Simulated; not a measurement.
# CN on Ir(100): change of the work function

Wanted: Δφ(θ) for CN/Ir(100), starting from the top site.

Calculated with an electronic-structure code; plane-wave DFT, LDA, built-in PAW, in the first sound run; inputs show where later runs differ.

### Step 1. The starting structure

The cell holds 4 atoms: 4 Ir. Its edges and angles: a = 2.715 Å, b = 2.715 Å, c = 23.760 Å, α = 90.0°, β = 90.0°, γ = 90.0°. Vacuum lies along c.

### Step 2. The clean slab

The bare slab comes first, as the zero from which every change is counted. The two lowest layers are held at bulk places and the upper ones relax. The dipole correction removes the false field that a one-sided slab makes across the periodic vacuum, so each face gets a flat vacuum level of its own.

Contents of input.yaml:

```yaml
crystal:
  lattice:
    - [2.7152900398, 0.0, 0.0]
    - [0.0, 2.7152900398, 0.0]
    - [0.0, 0.0, 23.76]
  atoms:
    - { symbol: Ir, position: [0.5, 0.5, 0.3787878788] }
    - { symbol: Ir, position: [0.0, 0.0, 0.4595959596] }
    - { symbol: Ir, position: [0.5, 0.5, 0.5404040404] }
    - { symbol: Ir, position: [0.0, 0.0, 0.6212121212] }
kpoints:
  mp_grid: { grid: [11, 11, 1] }
hamiltonian:
  xc: lda
scf:
  occupations: { method: fermi_dirac, width: 0.1 }
  convergence: { dr2_threshold: 1.0e-08 }
efield:
  axis: 3
  dipole_correction: true
  ramp_position: 0.97
  ramp_width: 0.06
relax:
  f_tol: 0.02
  max_steps: 60
  constraints: [{ sites: [0, 1] }]
output:
  write_potential: true
  write_density: true
  volumetric_format: npy
```

Started as:

```sh
dft run input.yaml --threads 4 --pin off --max-ram 12288MiB --backend cpu --events-out ev --progress --plain --runs-dir out
```

Numbers of over 12 decimals in the logs are rounded to 6 here.

The program printed:

```text
Engine: dft, x86_64-unknown-linux-gnu
Pseudopotentials: kind: paw
Pseudopotential: Ir, paw, valence charge 17, recommended cutoff 420 eV (normal), Ir.paw
Functional definition: SPW92
  exchange = slater_x
  correlation = pw_c
Crystal: 4 atoms, lattice volume = 175.178 Å³
Basis set: ecut = 420 eV, 3491 PW (Γ)
Bands: 41, of which v1, the nominal top of the filled ones, is band 34 counted from 1 (33 counted from 0)
Symmetry: 8 space group operations
k-points: 21 of 121
Non-local potential: Ir, projectors of the file, l = 0: 3, l = 1: 2, l = 2: 2, l = 3: 1
PAW form: soft (Blöchl's): semilocal exchange-correlation on the pseudo side does not see the compensation charge
PAW frozen core: Ir, regenerated for the run's functional, and the local potential with it (the file was generated under x = pbe(κ = 0.804, μ = 0.219515), c = pbe(β = 0.066725))
PAW one-centre angular grid: Ir, 590 points (default); XC on 64 Gauss nodes
Initial density: superposition of atomic densities (neutral atoms: chi_scale 0, normalization atom), corrected by the library's trained network
Initial wavefunctions: pseudopotential atomic-orbital guess
Functional: x = slater, c = lda
SCF iter   1: F=—  HF=-46650.211348 eV  |F-HF|=—  |Δ(HF+E_count)|=         —  Δρ=7.05e-3  dr2=5.25e-1  ethr=1.77e-3  p=0.000 e·Å  D=1.63e-13 V/Å  ΔV_dip=-0.00 eV  dr2_dipole=1.83e-7  V_vac-E_F(+/−)=5.47/5.47 eV  ⟨swp⟩=8.2  Hψ=3983  notcnv=0
efield: sawtooth ramp at fractional position 0.9700 (set: `efield.ramp_position`, or a place that a band, a saddle search or an elastic batch's reference lends), width 0.0600; the density the first Hamiltonian is built on has a dipole p = 0.000 e·Å; the dipole correction subtracts the counter field D = 1.63e-13 V/Å, which shifts the + side's vacuum level by -0.00 eV against the − side's; the planar-averaged density in the ramp window peaks in size at 9.4e-7 e/Å³
preconditioner: auto → LDOS  [metal: Δε(μ)=0.009 eV  Ē_g=5.972 eV  σ=0.100 eV  W_gap=0.02  n_scr=28 (ndim 8)  ℏωp=16.8 eV  f_vac=0.604  D(μ)=5.51/eV (n_scr^D=38)  β→1.0]
SCF iter   2: F=—  HF=-46650.190454 eV  |F-HF|=—  |Δ(HF+E_count)|=   2.09e-2  Δρ=3.63e-3  dr2=3.33e-2  ethr=7.73e-4  p=-0.000 e·Å  D=-4.64e-5 V/Å  ΔV_dip=0.00 eV  dr2_dipole=2.37e-7  V_vac-E_F(+/−)=5.82/5.82 eV  ⟨swp⟩=2.1  Hψ=1268  notcnv=0  defer=1
SCF iter   3: F=—  HF=-46650.189876 eV  |F-HF|=—  |Δ(HF+E_count)|=   5.79e-4  Δρ=2.55e-3  dr2=2.61e-2  ethr=4.89e-5  p=-0.000 e·Å  D=-4.16e-6 V/Å  ΔV_dip=0.00 eV  dr2_dipole=1.89e-8  V_vac-E_F(+/−)=5.80/5.80 eV  ⟨swp⟩=3.2  Hψ=1814  notcnv=0  defer=1
SCF iter   4: F=—  HF=-46650.184865 eV  |F-HF|=—  |Δ(HF+E_count)|=   5.01e-3  Δρ=3.20e-4  dr2=2.94e-4  ethr=3.84e-5  p=-0.000 e·Å  D=-1.09e-5 V/Å  ΔV_dip=0.00 eV  dr2_dipole=1.27e-8  V_vac-E_F(+/−)=5.87/5.87 eV  ⟨swp⟩=2.0  Hψ=1232  notcnv=0  defer=1
SCF iter   5: F=—  HF=-46650.184861 eV  |F-HF|=—  |Δ(HF+E_count)|=   3.29e-6  Δρ=1.30e-4  dr2=1.21e-4  ethr=4.33e-7  p=-0.000 e·Å  D=-5.98e-6 V/Å  ΔV_dip=0.00 eV  dr2_dipole=2.54e-9  V_vac-E_F(+/−)=5.88/5.88 eV  ⟨swp⟩=3.0  Hψ=1673  notcnv=0  defer=1
SCF iter   6: F=—  HF=-46650.184848 eV  |F-HF|=—  |Δ(HF+E_count)|=   1.39e-5  Δρ=9.40e-5  dr2=2.97e-5  ethr=1.77e-7  p=-0.000 e·Å  D=-2.88e-6 V/Å  ΔV_dip=0.00 eV  dr2_dipole=4.48e-10  V_vac-E_F(+/−)=5.90/5.90 eV  ⟨swp⟩=2.1  Hψ=1284  notcnv=0  defer=1
SCF iter   7: F=—  HF=-46650.184850 eV  |F-HF|=—  |Δ(HF+E_count)|=   2.54e-6  Δρ=2.33e-5  dr2=1.84e-6  ethr=4.36e-8  p=-0.000 e·Å  D=-9.42e-7 V/Å  ΔV_dip=0.00 eV  dr2_dipole=8.24e-12  V_vac-E_F(+/−)=5.90/5.90 eV  ⟨swp⟩=2.0  Hψ=1192  notcnv=0  defer=1
SCF iter   8: F=—  HF=-46650.184846 eV  |F-HF|=—  |Δ(HF+E_count)|=   3.94e-6  Δρ=4.26e-6  dr2=5.67e-8  ethr=2.71e-9  p=-0.000 e·Å  D=-2.89e-7 V/Å  ΔV_dip=0.00 eV  dr2_dipole=7.07e-15  V_vac-E_F(+/−)=5.91/5.91 eV  ⟨swp⟩=2.4  Hψ=1445  notcnv=0  defer=1
SCF iter   9: F=-46650.184846 eV  HF=-46650.184846 eV  |F-HF|=4.07e-10  |Δ(HF+E_count)|=   5.08e-8  Δρ=1.82e-6  dr2=7.42e-9  ethr=1.47e-11  p=-0.000 e·Å  D=-1.07e-7 V/Å  ΔV_dip=0.00 eV  dr2_dipole=1.92e-13  V_vac-E_F(+/−)=5.91/5.91 eV  ⟨swp⟩=11.2  Hψ=6948  notcnv=0
SCF 1 converged in 9 iterations: F = -46650.184846 eV  dr2 = 7.42e-9
  greatest PAW one-centre occupation: 1.000 electrons in one spin orbital (limit 2), on the Ir atom at site 1 (counted from 0), in its partial waves of l = 0
relax step   1: F+E_penalty+E_count = -46650.18484622 eV  Δ(F+E_penalty+E_count) = +0.000e0 eV  max|allowed force component| = 1.330e0 eV/Å  Δτ_max = 0.0000 Å  (9 SCF iters, accepted)
Initial density: handed on by an earlier stage of this run
Initial wavefunctions: those handed on with the density
iter 1 solved again at ethr=2.29e-3 eV; its pass at ethr=3.10e-3 eV (dr2=1.56e0 eV) is discarded
SCF iter   1: F=—  HF=-46650.289437 eV  |F-HF|=—  |Δ(HF+E_count)|=         —  Δρ=1.06e-2  dr2=1.39e0  ethr=2.29e-3  p=-0.000 e·Å  D=-3.24e-7 V/Å  ΔV_dip=0.00 eV  dr2_dipole=4.30e-1  V_vac-E_F(+/−)=5.86/5.86 eV  ⟨swp⟩=1.1  Hψ=3438  notcnv=0  defer=1
efield: sawtooth ramp at fractional position 0.9700 (set: `efield.ramp_position`, or a place that a band, a saddle search or an elastic batch's reference lends), width 0.0600; the density the first Hamiltonian is built on has a dipole p = -0.000 e·Å; the dipole correction subtracts the counter field D = -3.24e-7 V/Å, which shifts the + side's vacuum level by +0.00 eV against the − side's; the planar-averaged density in the ramp window peaks in size at 2.2e-6 e/Å³
preconditioner: auto → LDOS  [metal: Δε(μ)=0.019 eV  Ē_g=6.260 eV  σ=0.100 eV  W_gap=0.05  n_scr=28 (ndim 8)  ℏωp=16.8 eV  f_vac=0.612  D(μ)=5.51/eV (n_scr^D=38)  β→1.0]
SCF iter   2: F=—  HF=-46650.261864 eV  |F-HF|=—  |Δ(HF+E_count)|=   2.76e-2  Δρ=3.89e-3  dr2=7.18e-2  ethr=2.05e-3  p=0.004 e·Å  D=3.94e-3 V/Å  ΔV_dip=-0.09 eV  dr2_dipole=4.61e-3  V_vac-E_F(+/−)=5.83/5.92 eV  ⟨swp⟩=2.0  Hψ=1265  notcnv=0  defer=1
SCF iter   3: F=—  HF=-46650.251114 eV  |F-HF|=—  |Δ(HF+E_count)|=   1.07e-2  Δρ=2.07e-3  dr2=1.69e-2  ethr=1.06e-4  p=0.001 e·Å  D=5.70e-4 V/Å  ΔV_dip=-0.01 eV  dr2_dipole=2.21e-4  V_vac-E_F(+/−)=5.89/5.90 eV  ⟨swp⟩=2.4  Hψ=1552  notcnv=0  defer=1
SCF iter   4: F=—  HF=-46650.246590 eV  |F-HF|=—  |Δ(HF+E_count)|=   4.52e-3  Δρ=4.69e-4  dr2=8.11e-4  ethr=2.49e-5  p=0.002 e·Å  D=1.60e-3 V/Å  ΔV_dip=-0.04 eV  dr2_dipole=9.84e-7  V_vac-E_F(+/−)=5.87/5.91 eV  ⟨swp⟩=2.6  Hψ=1515  notcnv=0  defer=1
[...]
SCF iter   2: F=—  HF=-46650.280162 eV  |F-HF|=—  |Δ(HF+E_count)|=   3.62e-3  Δρ=1.53e-3  dr2=9.95e-3  ethr=2.12e-4  p=0.000 e·Å  D=3.42e-5 V/Å  ΔV_dip=-0.00 eV  dr2_dipole=8.86e-4  V_vac-E_F(+/−)=5.90/5.90 eV  ⟨swp⟩=2.0  Hψ=1368  notcnv=0  defer=1
SCF iter   3: F=—  HF=-46650.278130 eV  |F-HF|=—  |Δ(HF+E_count)|=   2.03e-3  Δρ=6.11e-4  dr2=1.58e-3  ethr=1.46e-5  p=0.001 e·Å  D=6.49e-4 V/Å  ΔV_dip=-0.02 eV  dr2_dipole=1.39e-4  V_vac-E_F(+/−)=5.89/5.91 eV  ⟨swp⟩=2.6  Hψ=1466  notcnv=0  defer=1
SCF iter   4: F=—  HF=-46650.277770 eV  |F-HF|=—  |Δ(HF+E_count)|=   3.59e-4  Δρ=1.32e-4  dr2=5.99e-5  ethr=2.33e-6  p=0.001 e·Å  D=5.23e-4 V/Å  ΔV_dip=-0.01 eV  dr2_dipole=4.43e-6  V_vac-E_F(+/−)=5.89/5.91 eV  ⟨swp⟩=2.7  Hψ=1463  notcnv=0  defer=1
SCF iter   5: F=—  HF=-46650.277771 eV  |F-HF|=—  |Δ(HF+E_count)|=   7.89e-7  Δρ=4.89e-5  dr2=5.31e-6  ethr=8.81e-8  p=0.001 e·Å  D=6.62e-4 V/Å  ΔV_dip=-0.02 eV  dr2_dipole=7.45e-8  V_vac-E_F(+/−)=5.89/5.90 eV  ⟨swp⟩=2.5  Hψ=1510  notcnv=0  defer=1
SCF iter   6: F=—  HF=-46650.277759 eV  |F-HF|=—  |Δ(HF+E_count)|=   1.18e-5  Δρ=1.38e-5  dr2=8.16e-7  ethr=7.80e-9  p=0.001 e·Å  D=7.58e-4 V/Å  ΔV_dip=-0.02 eV  dr2_dipole=1.93e-8  V_vac-E_F(+/−)=5.89/5.90 eV  ⟨swp⟩=2.1  Hψ=1255  notcnv=0  defer=1
SCF iter   7: F=—  HF=-46650.277760 eV  |F-HF|=—  |Δ(HF+E_count)|=   7.31e-7  Δρ=4.97e-6  dr2=8.28e-8  ethr=1.20e-9  p=0.001 e·Å  D=7.93e-4 V/Å  ΔV_dip=-0.02 eV  dr2_dipole=3.33e-10  V_vac-E_F(+/−)=5.89/5.90 eV  ⟨swp⟩=2.1  Hψ=1184  notcnv=0  defer=1
SCF iter   8: F=-46650.277760 eV  HF=-46650.277760 eV  |F-HF|=5.83e-9  |Δ(HF+E_count)|=   4.52e-8  Δρ=1.39e-6  dr2=3.43e-9  ethr=1.47e-11  p=0.001 e·Å  D=8.19e-4 V/Å  ΔV_dip=-0.02 eV  dr2_dipole=5.43e-10  V_vac-E_F(+/−)=5.88/5.90 eV  ⟨swp⟩=11.4  Hψ=6954  notcnv=0
SCF 3 converged in 8 iterations: F = -46650.277760 eV  dr2 = 3.43e-9
relax step   3: F+E_penalty+E_count = -46650.27776009 eV  Δ(F+E_penalty+E_count) = -3.132e-2 eV  max|allowed force component| = 4.112e-2 eV/Å  Δτ_max = 0.0521 Å  (8 SCF iters, accepted)
[...]
relax step   4: F+E_penalty+E_count = -46650.27766111 eV  Δ(F+E_penalty+E_count) = +9.898e-5 eV  max|allowed force component| = 5.603e-2 eV/Å  Δτ_max = 0.0077 Å  (6 SCF iters, rejected (line search))
SCF iter   1: F=—  HF=-46650.277868 eV  |F-HF|=—  |Δ(HF+E_count)|=         —  Δρ=3.18e-4  dr2=4.66e-4  ethr=1.48e-5  p=0.001 e·Å  D=8.08e-4 V/Å  ΔV_dip=-0.02 eV  dr2_dipole=1.37e-4  V_vac-E_F(+/−)=5.89/5.91 eV  ⟨swp⟩=2.1  Hψ=1715  notcnv=0  defer=1
efield: sawtooth ramp at fractional position 0.9700 (set: `efield.ramp_position`, or a place that a band, a saddle search or an elastic batch's reference lends), width 0.0600; the density the first Hamiltonian is built on has a dipole p = 0.001 e·Å; the dipole correction subtracts the counter field D = 8.08e-4 V/Å, which shifts the + side's vacuum level by -0.02 eV against the − side's; the planar-averaged density in the ramp window peaks in size at 1.7e-6 e/Å³
preconditioner: auto → LDOS  [metal: Δε(μ)=0.036 eV  Ē_g=6.174 eV  σ=0.100 eV  W_gap=0.09  n_scr=28 (ndim 8)  ℏωp=16.8 eV  f_vac=0.609  D(μ)=5.60/eV (n_scr^D=38)  β→1.0]
SCF iter   2: F=—  HF=-46650.277820 eV  |F-HF|=—  |Δ(HF+E_count)|=   4.77e-5  Δρ=9.09e-5  dr2=4.73e-5  ethr=6.85e-7  p=0.001 e·Å  D=8.38e-4 V/Å  ΔV_dip=-0.02 eV  dr2_dipole=1.10e-5  V_vac-E_F(+/−)=5.88/5.90 eV  ⟨swp⟩=2.0  Hψ=1421  notcnv=0  defer=1
SCF iter   3: F=—  HF=-46650.277819 eV  |F-HF|=—  |Δ(HF+E_count)|=   8.29e-7  Δρ=6.68e-5  dr2=1.60e-5  ethr=6.96e-8  p=0.001 e·Å  D=8.49e-4 V/Å  ΔV_dip=-0.02 eV  dr2_dipole=3.10e-10  V_vac-E_F(+/−)=5.88/5.90 eV  ⟨swp⟩=2.1  Hψ=1319  notcnv=0  defer=1
SCF iter   4: F=—  HF=-46650.277823 eV  |F-HF|=—  |Δ(HF+E_count)|=   4.05e-6  Δρ=1.66e-5  dr2=1.11e-6  ethr=2.35e-8  p=0.001 e·Å  D=8.49e-4 V/Å  ΔV_dip=-0.02 eV  dr2_dipole=1.95e-8  V_vac-E_F(+/−)=5.88/5.90 eV  ⟨swp⟩=3.1  Hψ=1687  notcnv=0  defer=1
SCF iter   5: F=—  HF=-46650.277825 eV  |F-HF|=—  |Δ(HF+E_count)|=   2.33e-6  Δρ=4.23e-6  dr2=3.24e-8  ethr=1.63e-9  p=0.001 e·Å  D=8.38e-4 V/Å  ΔV_dip=-0.02 eV  dr2_dipole=3.20e-9  V_vac-E_F(+/−)=5.88/5.90 eV  ⟨swp⟩=2.5  Hψ=1474  notcnv=0  defer=1
SCF iter   6: F=-46650.277825 eV  HF=-46650.277825 eV  |F-HF|=3.65e-9  |Δ(HF+E_count)|=   5.02e-8  Δρ=1.32e-6  dr2=5.66e-9  ethr=1.47e-11  p=0.001 e·Å  D=8.35e-4 V/Å  ΔV_dip=-0.02 eV  dr2_dipole=2.63e-10  V_vac-E_F(+/−)=5.88/5.90 eV  ⟨swp⟩=11.0  Hψ=6790  notcnv=0
SCF 5 converged in 6 iterations: F = -46650.277825 eV  dr2 = 5.66e-9
relax step   5: F+E_penalty+E_count = -46650.27782549 eV  Δ(F+E_penalty+E_count) = -6.541e-5 eV  max|allowed force component| = 3.780e-4 eV/Å  Δτ_max = 0.0031 Å  (6 SCF iters, accepted)
NSCF: frozen V_eff on 21 k-points
the band table was solved once a step of the walk had ended and its energy, with any forces and stress, was formed, with the checks that follow a solve (4159 applications of the Hamiltonian). They found nothing against the state; the energy, forces and stress were not computed again (output.eigenvalues in the input reference)
WARN: The output density's exchange-correlation potential varies sharply where the density is thin. Do not read a vacuum level from v_tot or v_xc, or from such a field of the output density. On a cell that repeats whose density bears no net charge and no dipole along the vacuum's axis use v_es (v_loc + v_h of the components); under efield.dipole_correction with no amplitude use v_es + v_field, which holds any externa [...]
SCF converged after 6 iterations
Free energy (F): -46650.277825 eV
Harris-Foulkes:  -46650.277825 eV  (|F-HF|=3.65e-9)
Internal energy: -46650.096602 eV  (E = F + TS)
E sigma→0 (E₀):  -46650.187214 eV
Entropy (-TS):   -0.181224 eV (-45.306 meV/atom)
Fermi energy:    4.200992 eV
Dipole field:    D = 0.000858 V/Å  (p = 0.000831 e·Å, saw-weighted, corrected)
Work function:   Φ+ = 5.8844 eV   Φ− = 5.9048 eV
Levels:          The Fermi level and band energies are counted from a zero that moves with the ramp; work functions are not
--- Per-component energies (eV) ---
  E_band       = -1771.167534
  E_kinetic    = 2488.946262
  E_local      = -111035.949796  (includes V_loc(G=0)·N_el)
  E_nonlocal   = 321.330122
  E_hartree    = 54300.868870
  E_xc         = -1061.238855
  E_vxc        = -1193.733275  (∫ρ·V_xc dr)
  E_paw        = -35813.406799  (= ΣΔE_a)
  E_vpaw       = -953.495823  (= ΣTr[D̂ρ^β])
  E_aug_tail   = 0.000180  (compensation charges beyond the density's cutoff)
  E_efield     = 0.000000  (sawtooth field / dipole correction)
  E_vefield    = 0.002255  (∫n·V_field dr)
  E_ewald      = 44147.707006
  E_core_change = 1.646409  (= ΣΔE_core)
  E_smearing   = -0.181224  (= −TS)
  E_closure    = 0.000000  (closes the sum)
  Σ components = -46650.277825   (vs F -46650.277825, Δ=0.00e0)
--- Forces (eV/Å), atoms counted from 1 ---
  atom   1  Ir     0.00000000     0.00000000     1.27949967
  atom   2  Ir    -0.00000000     0.00000000    -1.27965127
  atom   3  Ir     0.00000000     0.00000000     0.00037798
  atom   4  Ir     0.00000000     0.00000000    -0.00025418
  max |Σ_I F_I| component: 2.78e-5 eV/Å
--- Band table (eV; the first three rows and the last of 21) ---
  k-point 0: bands = [... 30 lower, 2.9791, 3.0929, 3.9819, 4.0664, 4.0664, 4.3690, 4.9861, 5.2785, ... 3 higher]
  k-point 1: bands = [... 30 lower, 2.9962, 3.0562, 3.2142, 3.4275, 4.3061, 4.4707, 4.7086, 5.1096, ... 3 higher]
  k-point 2: bands = [... 30 lower, 2.6549, 2.9592, 3.0450, 3.1532, 4.0505, 4.3191, 4.3817, 5.0897, ... 3 higher]
  k-point 20: bands = [... 30 lower, 4.6635, 4.7442, 5.1043, 5.4297, 5.9654, 6.2049, 7.0701, 8.4245, ... 3 higher]
--- Relaxed structure (5 steps of the walk, 4 accepted, 0 SCFs on fresh bases) ---
  F+E_penalty+E_count = -46650.27782549 eV   max|allowed force component| = 3.780e-4 eV/Å
  atoms:
    - { symbol: Ir, position: [0.5, 0.5, 0.3787878788] }
    - { symbol: Ir, position: [0.0, 0.0, 0.4595959596] }
    - { symbol: Ir, position: [0.5, 0.5, 0.539776] }
    - { symbol: Ir, position: [0, 0.0, 0.615335] }
```

The job ended after 31 s (4 threads of Intel Xeon Platinum 8259CL at 2.50GHz (Skylake/Cascade Lake), shared host; peak memory 0.62 GiB).

Relaxation path:

| step | energy less that of the first step (eV) | largest force component (eV/Å) |
| --- | --- | --- |
| 1 | 0.0000 | 1.3303 |
| 2 | -0.0616 | 0.9478 |
| 3 | -0.0929 | 0.0411 |
| 4 | -0.0928 | 0.0560 |
| 5 | -0.0930 | 0.0004 |

Relaxation step 4 was tried and not accepted.

Forces are held to the 8 operations that the run works with; a distortion that breaks them can't arise in this run.

The atoms that moved most (Å):

| atom | dx | dy | dz | length |
| --- | --- | --- | --- | --- |
| Ir4 | 0.000 | 0.000 | -0.140 | 0.140 |
| Ir3 | 0.000 | 0.000 | -0.015 | 0.015 |

This step gave:

```
energy at zero smearing        : -46650.1872 eV
work function, upper face      : 5.884 eV
work function, lower face      : 5.905 eV
dipole along the normal        : 8.31e-4 e·Å
step between the vacuum levels : -0.02038 eV
```

Running mean over 1.92 Å of the planar mean; the ramp of the sawtooth is left out. Electron's electrostatic potential energy less the Fermi level against z:

```csv
z (Å),electron's electrostatic potential energy less the Fermi level (eV)
3.0,5.90
3.5,5.90
4.0,5.90
4.5,5.90
5.0,5.90
5.5,5.89
6.0,5.85
6.5,5.70
7.0,5.08
7.5,2.55
8.0,-3.22
8.5,-9.27
9.0,-12.1
9.5,-12.8
10.0,-13.0
10.5,-13.1
11.0,-13.3
11.5,-13.5
12.0,-13.6
12.5,-13.6
13.0,-14.0
13.5,-14.6
14.0,-14.4
14.5,-13.0
15.0,-10.5
15.5,-4.91
16.0,1.36
16.5,4.72
17.0,5.59
17.5,5.81
18.0,5.87
18.5,5.88
19.0,5.88
19.5,5.88
20.0,5.88
20.5,5.88
```

The relaxation took 5 steps and lowered the energy by 0.093 eV; the largest force on the free atoms ends at 3.8e-4 eV/Å.

The work function of the upper face is 5.88 eV.

(Part 1 of 5 ends here.)

[Logs are printed without paths, hosts, clocks, repeated set-up lines and the standing remarks that a program may print on its own settings, such as how far it seeks lower states.]

[Hosts, paths, dates, database ids (printed as entryN), source tags and the programs' standing remarks are cut or masked in the printed files.]

[Maps of the electrostatic potential energy from the program leave out the sawtooth potential of an applied field or a dipole correction, so their vacuum need not be flat; planar profiles and work functions include it.]
